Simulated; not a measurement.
# One crystal, many levels of theory: CdSe (Cadmoselite)

Aim: the gap of CdSe (Cadmoselite) at several levels of theory on one structure, with the time that each takes.

Main program and level: unnamed code; density functionals, hybrids and G0W0, plane waves, PAW.

The database entry behind the starting cell differs from later determinations by our own check (inner coordinate of an old entry), so it need not match the best structure at ambient conditions.

### Step 1. The structure

Symmetry: P6_3mc, No. 186, hexagonal system. The conventional cell has a = 4.300 Å, b = 4.300 Å, c = 7.020 Å, α = 90.00°, β = 90.00°, γ = 120.00°. Cd has 4 Se at 2.61 to 2.70 Å nearest. Nearest to Se lie 4 Cd at 2.61 to 2.70 Å. Farther neighbours and most contacts between anions are not listed.

Coordinates:

```cif
data_structure
_symmetry_space_group_name_H-M 'P6_3mc'
_symmetry_Int_Tables_number 186
_cell_length_a 4.3000
_cell_length_b 4.3000
_cell_length_c 7.0200
_cell_angle_alpha 90.000
_cell_angle_beta 90.000
_cell_angle_gamma 120.000
_cell_volume 112.41
loop_
_atom_site_label
_atom_site_type_symbol
_atom_site_symmetry_multiplicity
_atom_site_Wyckoff_symbol
_atom_site_fract_x
_atom_site_fract_y
_atom_site_fract_z
_atom_site_occupancy
Cd1 Cd 2 b 0.33333 0.66667 0.00000 1
Se1 Se 2 b 0.33333 0.66667 0.38500 1
```

The cell and positions come from the Crystallography Open Database and are kept as given unless a step says otherwise. The default PAW set here is soft_2. Its files were made with PBE.

### Step 2. LDA on the 6×6×4 mesh

This step: DFT, LDA, plane waves, PAW.

Input file input.yaml:

```yaml
crystal:
  lattice:
    - [4.3, 0.0, 0.0]
    - [-2.15, 3.7239092363, 0.0]
    - [0.0, 0.0, 7.02]
  atoms:
    - { symbol: Cd, position: [0.3333333333, 0.6666666667, 0.0] }
    - { symbol: Cd, position: [0.6666666667, 0.3333333333, 0.5] }
    - { symbol: Se, position: [0.3333333333, 0.6666666667, 0.385] }
    - { symbol: Se, position: [0.6666666667, 0.3333333333, 0.885] }
kpoints:
  mp_grid: { grid: [6, 6, 4] }
  band_path:
    path:
      - [0.0, 0.0, 0.0]
      - [0.5, 0.0, 0.0]
      - [0.33333333, 0.33333333, 0.0]
      - [0.0, 0.0, 0.5]
      - [0.5, 0.0, 0.5]
      - [0.33333333, 0.33333333, 0.5]
    npoints: 1
hamiltonian:
  xc: lda
scf:
  occupations: { method: fixed }
  n_extra_bands: 5
output:
  eigenvalues: true
```

Launch:

```
$ dft run input.yaml --threads 3 --pin off --max-ram 92160MiB --backend cuda --events-out ev --progress --plain --runs-dir out --devices 1 --max-vram 13GiB
```

Numbers of over 12 decimals in the logs are rounded to 6 here.

The program printed:

```text
scf.n_extra_bands = 5 over 36 filled bands (N_el = 72.0): the run solves 41 bands
GPUs: using 1 of 1 available (devices: 1).
Engine: dft, x86_64-unknown-linux-gnu
Pseudopotentials: kind: paw
Pseudopotential: Cd, paw, valence charge 20, recommended cutoff 420 eV (normal), Cd.paw
Pseudopotential: Se, paw, valence charge 16, recommended cutoff 420 eV (normal), Se.paw
Functional definition: SPW92
  exchange = slater_x
  correlation = pw_c
device memory: the entry about to start is reckoned to put 1.7 GiB on a device that reports 43.7 GiB free (of which the cap on the GPU budget leaves the run 13.0 GiB)
GPU FFT provider: cuFFT
GPU libraries: cuBLAS 13.8.2, cuFFT 12.4.0, cuSOLVER 12.3.4
Crystal: 4 atoms, lattice volume = 112.410 Å³
Basis set: ecut = 420 eV, 2189 PW (Γ)
Bands: 41, of which v1, the nominal top of the filled ones, is band 36 counted from 1 (35 counted from 0)
Symmetry: 12 space group operations
Space group: P63mc (ITA 186), of the structure as read, at distance tolerance 4.8e-5 Å
k-points: 21 of 144 (time reversal used)
Non-local potential: Cd, projectors of the file, l = 0: 3, l = 1: 2, l = 2: 2, l = 3: 1
Non-local potential: Se, projectors of the file, l = 0: 2, l = 1: 2, l = 2: 3, l = 3: 1
PAW form: soft (Blöchl's): semilocal exchange-correlation on the pseudo side does not see the compensation charge
PAW frozen core: Cd, regenerated for the run's functional, and the local potential with it (the file was generated under x = pbe(κ = 0.804, μ = 0.219515), c = pbe(β = 0.066725))
PAW frozen core: Se, regenerated for the run's functional, and the local potential with it (the file was generated under x = pbe(κ = 0.804, μ = 0.219515), c = pbe(β = 0.066725))
PAW one-centre angular grid: Cd, 590 points (default); XC on 64 Gauss nodes
PAW one-centre angular grid: Se, 590 points (default); XC on 64 Gauss nodes
Initial density: superposition of atomic densities (neutral atoms: chi_scale 0, normalization atom), corrected by the library's trained network
Initial wavefunctions: pseudopotential atomic-orbital guess
GPU buffer pool allocated for 43200 grid points (all kernels)
GPU transforms: local potential and band sums: pruned to the plane-wave sphere, on 30×30×48
Functional: x = slater, c = lda
SCF iter   1: F=—  HF=-27004.434007 eV  |F-HF|=—  |Δ(HF+E_count)|=         —  Δρ=7.12e-3  dr2=4.37e-2  ethr=1.77e-3  ⟨swp⟩=4.0  Hψ=2634  notcnv=0  defer=61
preconditioner: auto → Resta (q_TF=auto, 2.533 Å⁻¹)  ε∞=4.7  [insulator: Δε(μ)=0.375 eV  Ē_g=10.886 eV  n_scr=34 (ndim 8)  ℏωp=21.0 eV  f_vac=0.201  ε∞_Penn≈4.7]
SCF iter   2: F=—  HF=-27004.422180 eV  |F-HF|=—  |Δ(HF+E_count)|=   1.18e-2  Δρ=2.92e-3  dr2=7.77e-3  ethr=6.07e-5  ⟨swp⟩=2.0  Hψ=1408  notcnv=0  defer=62
SCF iter   3: F=—  HF=-27004.421142 eV  |F-HF|=—  |Δ(HF+E_count)|=   1.04e-3  Δρ=1.03e-3  dr2=1.09e-3  ethr=1.08e-5  ⟨swp⟩=2.0  Hψ=967  notcnv=0  defer=62
SCF iter   4: F=—  HF=-27004.421469 eV  |F-HF|=—  |Δ(HF+E_count)|=   3.27e-4  Δρ=1.78e-4  dr2=4.08e-5  ethr=1.51e-6  ⟨swp⟩=2.0  Hψ=996  notcnv=0  defer=62
SCF iter   5: F=—  HF=-27004.421760 eV  |F-HF|=—  |Δ(HF+E_count)|=   2.91e-4  Δρ=4.71e-5  dr2=3.91e-6  ethr=5.67e-8  ⟨swp⟩=2.7  Hψ=1416  notcnv=0  defer=22
SCF iter   6: F=—  HF=-27004.421761 eV  |F-HF|=—  |Δ(HF+E_count)|=   5.98e-7  Δρ=2.24e-5  dr2=8.19e-7  ethr=5.43e-9  ⟨swp⟩=2.0  Hψ=1428  notcnv=0  defer=22
SCF iter   7: F=-27004.421761 eV  HF=-27004.421761 eV  |F-HF|=3.58e-8  |Δ(HF+E_count)|=   1.57e-7  Δρ=5.30e-6  dr2=5.23e-8  ethr=1.39e-10  ⟨swp⟩=6.2  Hψ=3156  notcnv=0
SCF 1 converged in 7 iterations: F = -27004.421761 eV  dr2 = 5.23e-8
[...]
device memory: the entry about to start is reckoned to put 1.7 GiB on a device that reports 45.5 GiB free (of which the cap on the GPU budget leaves the run 13.0 GiB)
NSCF: frozen V_eff on 6 k-points
SCF converged after 7 iterations
Free energy (F): -27004.421761 eV
Harris-Foulkes:  -27004.421761 eV  (|F-HF|=3.58e-8)
Internal energy: -27004.421761 eV  (E = F + TS)
E sigma→0 (E₀):  -27004.421761 eV
Fermi energy:    7.155715 eV
--- Per-component energies (eV) ---
  E_band       = -1805.592080
  E_kinetic    = 1248.691461
  E_local      = -12803.084547  (includes V_loc(G=0)·N_el)
  E_nonlocal   = -1096.575303
  E_hartree    = 6070.352634
  E_xc         = -557.762307
  E_vxc        = -639.202118  (∫ρ·V_xc dr)
  E_paw        = -11549.007615  (= ΣΔE_a)
  E_vpaw       = -656.138409  (= ΣTr[D̂ρ^β])
  E_aug_tail   = -0.001179  (compensation charges beyond the density's cutoff)
  E_ewald      = -8323.002769
  E_core_change = 5.967862  (= ΣΔE_core)
  E_smearing   = -0.000000  (= −TS)
  E_closure    = -0.000000  (closes the sum)
  Σ components = -27004.421761   (vs F -27004.421761, Δ=0.00e0)
--- Band table (eV; the first three rows and the last of 21) ---
  k-point 0: bands = [... 32 lower, 6.4272, 7.1400, 7.1557, 7.1557, 7.5836, 9.0569, 12.9070, 12.9070, ... 1 higher]
  k-point 1: bands = [... 32 lower, 6.5265, 6.5265, 7.0408, 7.0408, 8.6863, 9.1614, 12.6936, 12.9932, ... 1 higher]
  k-point 2: bands = [... 32 lower, 6.7758, 6.7758, 6.7758, 6.7758, 9.2804, 9.2804, 12.7954, 12.7954, ... 1 higher]
  k-point 20: bands = [... 32 lower, 4.6199, 4.6199, 6.0863, 6.0863, 10.7782, 10.7782, 12.8878, 12.8878, ... 1 higher]
```

Wall time 7.3 s (1 × NVIDIA H100 80GB HBM3 (shared by 6 runs) with 3 threads of AMD EPYC 7R13 (Zen 3), shared host); peak memory 0.92 GiB; 3.2 s of CPU time.

The column dr2 measures how far the density is from self-consistency, as an energy; F and HF (Harris–Foulkes) agree once it is small.

This step gave:

```
gap                  : 0.4279 eV
valence top at       : Γ
conduction bottom at : Γ
least direct gap     : 0.4279 eV
```

Over mesh and listed points the gap is 0.428 eV, direct, at k = Γ.

### Step 3. PBE on the 6×6×4 mesh

Levels along a band path and on the mesh show where this functional puts the band edges.

This step: DFT, PBE, plane waves, PAW.

Input file input.yaml:

```yaml
crystal:
  lattice:
    - [4.3, 0.0, 0.0]
    - [-2.15, 3.7239092363, 0.0]
    - [0.0, 0.0, 7.02]
  atoms:
    - { symbol: Cd, position: [0.3333333333, 0.6666666667, 0.0] }
    - { symbol: Cd, position: [0.6666666667, 0.3333333333, 0.5] }
    - { symbol: Se, position: [0.3333333333, 0.6666666667, 0.385] }
    - { symbol: Se, position: [0.6666666667, 0.3333333333, 0.885] }
kpoints:
  mp_grid: { grid: [6, 6, 4] }
  band_path:
    path:
      - [[0.0, 0.0, 0.0], [0.5, 0.0, 0.0], [0.33333333, 0.33333333, 0.0], [0.0, 0.0, 0.0], [0.0, 0.0, 0.5], [0.5, 0.0, 0.5], [0.33333333, 0.33333333, 0.5], [0.0, 0.0, 0.5]]
      - [[0.5, 0.0, 0.5], [0.5, 0.0, 0.0]]
      - [[0.33333333, 0.33333333, 0.5], [0.33333333, 0.33333333, 0.0]]
    npoints: 10
hamiltonian:
  xc: pbe
scf:
  occupations: { method: fermi_dirac, width: 0.02 }
  n_extra_bands: 5
output:
  eigenvalues: true
  write_density: true
  write_potential: true
  elf: true
  volumetric_format: npy
```

The program printed:

```text
[...]
GPUs: using 1 of 1 available (devices: 1).
[...]
GPU FFT provider: cuFFT
GPU libraries: cuBLAS 13.8.2, cuFFT 12.4.0, cuSOLVER 12.3.4
Crystal: 4 atoms, lattice volume = 112.410 Å³
Basis set: ecut = 420 eV, 2189 PW (Γ)
Bands: 41, of which v1, the nominal top of the filled ones, is band 36 counted from 1 (35 counted from 0)
Symmetry: 12 space group operations
[...]
k-points: 21 of 144 (time reversal used)
[...]
GPU buffer pool allocated for 43200 grid points (all kernels)
[...]
SCF iter   1: F=—  HF=-27449.505389 eV  |F-HF|=—  |Δ(HF+E_count)|=         —  Δρ=8.61e-4  dr2=1.66e-3  ethr=1.77e-3  ⟨swp⟩=6.2  Hψ=3025  notcnv=0
[...]
SCF iter   7: F=-27449.507910 eV  HF=-27449.507910 eV  |F-HF|=1.23e-9  |Δ(HF+E_count)|=   2.34e-7  Δρ=6.25e-6  dr2=3.76e-8  ethr=1.39e-10  ⟨swp⟩=4.2  Hψ=2560  notcnv=0
SCF 1 converged in 7 iterations: F = -27449.507910 eV  dr2 = 3.76e-8
[...]
NSCF: frozen V_eff on 93 k-points
SCF converged after 7 iterations
Free energy (F): -27449.507910 eV
[...]
Internal energy: -27449.507910 eV  (E = F + TS)
E sigma→0 (E₀):  -27449.507910 eV
Fermi energy:    7.838686 eV
[...]
--- Band table (eV; the first three rows and the last of 21) ---
  k-point 0: bands = [... 32 lower, 6.7624, 7.4667, 7.4783, 7.4783, 8.1802, 9.6002, 13.3664, 13.3664, ... 1 higher]
  k-point 1: bands = [... 32 lower, 6.8602, 6.8602, 7.3656, 7.3656, 9.2058, 9.7042, 13.1751, 13.4484, ... 1 higher]
  k-point 2: bands = [... 32 lower, 7.1055, 7.1055, 7.1055, 7.1055, 9.8171, 9.8171, 13.2984, 13.2984, ... 1 higher]
  k-point 20: bands = [... 32 lower, 4.9956, 4.9956, 6.4231, 6.4231, 11.2795, 11.2795, 13.3971, 13.3971, ... 1 higher]
```

It took 8.9 s on 1 × NVIDIA H100 80GB HBM3 (shared by 6 runs) with 3 threads; peak memory 0.92 GiB.

Numbers from this step:

* filled bands: 36
* gap: 0.7019 eV
* valence top at: Γ
* conduction bottom at: Γ
* least direct gap: 0.7019 eV

Over mesh and path the gap is 0.702 eV, direct, at k = Γ. PBE against LDA: 0.702 − 0.428 = +0.274 eV, with the same mesh, files and cutoff, and both edges at the same k points.

### Step 4. PBE+SOC on the 6×6×4 mesh

This run has two-component orbitals with spin-orbit coupling.

This step: DFT, PBE with spin-orbit coupling, plane waves, PAW.

input.yaml, the sections that differ from step 3:

```yaml
kpoints:
  mp_grid: { grid: [6, 6, 4] }
  band_path:
    path:
      - [0.0, 0.0, 0.0]
      - [0.5, 0.0, 0.0]
      - [0.33333333, 0.33333333, 0.0]
      - [0.0, 0.0, 0.5]
      - [0.5, 0.0, 0.5]
      - [0.33333333, 0.33333333, 0.5]
    npoints: 1
scf:
  occupations: { method: fermi_dirac, width: 0.02 }
  n_extra_bands: 10
magnetization:
  noncollinear: true
  spin_orbit: true
output:
  eigenvalues: true
# crystal, hamiltonian: as in step 3
```

The program printed:

```text
[...]
GPUs: using 1 of 1 available (devices: 1).
[...]
non-collinear run that drives no moment, with spin-orbit: no starting moment large enough to seed its density (crystal.atoms[].spin), no starting occupations that ask for one, no magnetisation constraint and no magnetic field, so the semilocal B_xc is pinned to zero
[...]
GPU FFT provider: cuFFT
[...]
k-point 0: bands = [... 68 lower, 7.5924, 7.5924, 7.5962, 7.5962, 8.1826, 8.1826, 9.5993, 9.5993, ... 6 higher]
  k-point 1: bands = [... 68 lower, 7.2549, 7.2549, 7.4832, 7.4832, 9.2108, 9.2108, 9.7027, 9.7027, ... 6 higher]
  k-point 2: bands = [... 68 lower, 7.2216, 7.2216, 7.2216, 7.2216, 9.8160, 9.8160, 9.8160, 9.8160, ... 6 higher]
  k-point 20: bands = [... 68 lower, 6.3949, 6.3949, 6.4500, 6.4500, 11.2444, 11.2444, 11.3079, 11.3079, ... 6 higher]
[key lines of the parts left out:]
SCF converged after 9 iterations
Magnetization: |M| = 0.0000 μB,  M = (+0.0000, +0.0000, +0.0000) μB
Free energy (F): -27455.215964 eV
Fermi energy:    7.895478 eV
```

Elapsed: 11 s, on 1 × NVIDIA H100 80GB HBM3 (shared by 6 runs) with 3 threads; peak memory 1 GiB; 14 s of CPU time.

Numbers from this step:

- gap: 0.5865 eV
- valence top at: Γ
- conduction bottom at: Γ
- least direct gap: 0.5865 eV

Over mesh and listed points the gap is 0.586 eV, direct, at k = Γ. PBE+SOC against PBE: 0.586 − 0.702 = −0.116 eV, with the same mesh, set of files (read in its fully relativistic form for the spin-orbit run) and cutoff, and both edges at the same k points. The spin-orbit run sees mesh and listed points alone, so its gap is an upper bound: the coupling can move an edge off these points, the more so as this crystal has no centre of inversion, and the change over the zone, its sign included where it is small, is not known.

### Step 5. r2SCAN on the 6×6×4 mesh

r2SCAN is a meta-GGA: it depends on the kinetic-energy density as well as on the density and its gradient.

This step: DFT, r2SCAN, plane waves, PAW.

input.yaml: that of step 4 with these lines changed.

```diff
@@ -22,9 +22,6 @@
 hamiltonian:
-  xc: pbe
+  xc: r2scan
 scf:
-  occupations: { method: fermi_dirac, width: 0.02 }
-  n_extra_bands: 10
-magnetization:
-  noncollinear: true
-  spin_orbit: true
+  occupations: { method: fixed }
+  n_extra_bands: 5
 output:
```

The program printed:

```text
[...]
GPUs: using 1 of 1 available (devices: 1).
[...]
GPU FFT provider: cuFFT
GPU libraries: cuBLAS 13.8.2, cuFFT 12.4.0, cuSOLVER 12.3.4
Crystal: 4 atoms, lattice volume = 112.410 Å³
Basis set: ecut = 500 eV, 2863 PW (Γ), exchange–correlation on 128×128×216 points (64 copies of the dense FFT grid, shifted against one another)
[...]
--- Band table (eV; the first three rows and the last of 21) ---
  k-point 0: bands = [... 32 lower, 6.4594, 7.1678, 7.1810, 7.1810, 8.3777, 9.7801, 13.5940, 13.5940, ... 1 higher]
  k-point 1: bands = [... 32 lower, 6.5586, 6.5586, 7.0682, 7.0682, 9.3272, 9.8867, 13.3902, 13.6695, ... 1 higher]
  k-point 2: bands = [... 32 lower, 6.8066, 6.8066, 6.8066, 6.8066, 9.9902, 9.9902, 13.4645, 13.4645, ... 1 higher]
  k-point 20: bands = [... 32 lower, 4.6553, 4.6553, 6.1075, 6.1075, 11.4669, 11.4669, 13.4055, 13.4055, ... 1 higher]
[key lines of the parts left out:]
SCF converged after 7 iterations
Free energy (F): -27495.637727 eV
Fermi energy:    7.180982 eV
```

It took 13 s on 1 × NVIDIA H100 80GB HBM3 (shared by 6 runs) with 3 threads; peak memory 1.1 GiB; 6.5 s of CPU time.

Numbers from this step:

| Item | Value |
| --- | --- |
| gap | 1.197 eV |
| valence top at | Γ |
| conduction bottom at | Γ |
| least direct gap | 1.197 eV |

Over mesh and listed points the gap is 1.197 eV, direct, at k = Γ. r2SCAN against PBE: 1.197 − 0.702 = +0.495 eV. The runs also differ in plane-wave cutoff (420 eV and 500 eV), so how much of this comes from the functional alone is not known.

### Step 6. HSE06 on the 6×6×2 mesh

HSE06 mixes in a quarter of exact exchange at short range.

This step: DFT, HSE06, plane waves, PAW.

input.yaml: that of step 5 with these lines changed.

```diff
@@ -11,3 +11,3 @@
 kpoints:
-  mp_grid: { grid: [6, 6, 4] }
+  mp_grid: { grid: [6, 6, 2] }
   band_path:
@@ -22,3 +22,3 @@
 hamiltonian:
-  xc: r2scan
+  xc: hse06
 scf:
@@ -28 +28,5 @@
   eigenvalues: true
+  write_density: true
+  write_potential: true
+  elf: true
+  volumetric_format: npy
```

The program printed:

```text
[...]
GPUs: using 1 of 1 available (devices: 1).
[...]
davidson cushion auto → on  (no smearing: the cushion is to keep the highest requested band from converging to the state above it; pin scf.eigensolver.cushion to override)
[...]
GPU FFT provider: cuFFT
GPU libraries: cuBLAS 13.8.2, cuFFT 12.4.0, cuSOLVER 12.3.4
Crystal: 4 atoms, lattice volume = 112.410 Å³
Basis set: ecut = 420 eV, 2189 PW (Γ)
[...]
Fermi energy:    6.897682 eV
[...]
--- Band table (eV; the first three rows and the last of 14) ---
  k-point 0: bands = [... 32 lower, 6.1245, 6.8895, 6.8977, 6.8977, 8.5441, 9.9963, 13.8096, 13.8096, ... 1 higher]
  k-point 1: bands = [... 32 lower, 6.4954, 6.4954, 6.4954, 6.4954, 10.2123, 10.2123, 13.7389, 13.7389, ... 1 higher]
  k-point 2: bands = [... 32 lower, 5.5074, 5.7706, 6.6667, 6.6849, 9.8103, 11.0077, 13.1619, 14.1517, ... 1 higher]
  k-point 13: bands = [... 32 lower, 4.2337, 4.2337, 5.7657, 5.7657, 11.7073, 11.7073, 13.7145, 13.7145, ... 1 higher]
[key lines of the parts left out:]
Free energy (F): -27460.236685 eV
```

Wall time 35 s (1 × NVIDIA H100 80GB HBM3 (shared by 6 runs) with 3 threads); peak memory 1.4 GiB; 35 s of CPU time.

This step gave:

```
gap                     : 1.646 eV
valence top at          : Γ
conduction bottom at    : Γ
least direct gap        : 1.646 eV
exact-exchange fraction : 0.25
```

Over mesh and listed points the gap is 1.646 eV, direct, at k = Γ. HSE06 against PBE: 1.646 − 0.702 = +0.944 eV. The runs also differ in mesh (6×6×4 and 6×6×2), so how much of this comes from the functional alone is not known.

### Step 7. PBE0 on the 6×6×2 mesh

PBE0 mixes in a quarter of exact exchange at all distances.

This step: DFT, PBE0, plane waves, PAW.

input.yaml: that of step 6 with these lines changed.

```diff
@@ -22,3 +22,3 @@
 hamiltonian:
-  xc: hse06
+  xc: pbe0
 scf:
```

The program printed:

```text
[...]
GPUs: using 1 of 1 available (devices: 1).
[...]
GPU FFT provider: cuFFT
GPU libraries: cuBLAS 13.8.2, cuFFT 12.4.0, cuSOLVER 12.3.4
Crystal: 4 atoms, lattice volume = 112.410 Å³
Basis set: ecut = 420 eV, 2189 PW (Γ)
Bands: 41, of which v1, the nominal top of the filled ones, is band 36 counted from 1 (35 counted from 0)
Symmetry: 12 space group operations
[...]
k-points: 14 of 72
[...]
Fermi energy:    6.555612 eV
[...]
--- Band table (eV; the first three rows and the last of 14) ---
  k-point 0: bands = [... 32 lower, 5.7617, 6.5325, 6.5556, 6.5556, 8.8135, 10.3122, 14.1605, 14.1605, ... 1 higher]
  k-point 1: bands = [... 32 lower, 6.1390, 6.1390, 6.1390, 6.1390, 10.5274, 10.5274, 14.0899, 14.0899, ... 1 higher]
  k-point 2: bands = [... 32 lower, 5.1353, 5.4002, 6.3164, 6.3255, 10.1130, 11.3440, 13.5072, 14.5062, ... 1 higher]
  k-point 13: bands = [... 32 lower, 3.8249, 3.8249, 5.3918, 5.3918, 12.0492, 12.0492, 14.0577, 14.0577, ... 1 higher]
[key lines of the parts left out:]
Free energy (F): -27458.797072 eV
```

It took 18 s on 1 × NVIDIA H100 80GB HBM3 (shared by 6 runs) with 3 threads; peak memory 1.4 GiB.

This step gave:

| Property | Result |
| --- | --- |
| gap | 2.258 eV |
| valence top at | Γ |
| conduction bottom at | Γ |
| least direct gap | 2.258 eV |
| exact-exchange fraction | 0.25 |

Over mesh and listed points the gap is 2.258 eV, direct, at k = Γ. PBE0 against HSE06: 2.258 − 1.646 = +0.612 eV, with the same mesh, files and cutoff, and both edges at the same k points.

(Part 1 of 2 ends here.)

[Paths, hosts, dates, memory and timing lines, banners, echoed tables and standing remarks are left out of the program output.]

[Logs are printed without paths, hosts, clocks, repeated set-up lines and the standing remarks that a program may print on its own settings, such as how far it seeks lower states.]

[Runs of the session that timed out or met a known fault of the program may be left out.]

[Cells called generated may have been cut or substituted from an entry of the Crystallography Open Database or the Materials Project.]

[Hosts, paths, dates, database ids (printed as entryN), source tags and the programs' standing remarks are cut or masked in the printed files.]

[Where an RPA ε∞ is given, it is that of the G0W0 mesh and is not shown converged in it. Names of k-points follow the symmetry that the program found, which can be lower than the space group named. Band edges on a path are those of the sampled points; other points can move an edge, and change direct to indirect where valleys lie close.]

[Hybrid gaps are those of their k-mesh and are not shown converged in it.]
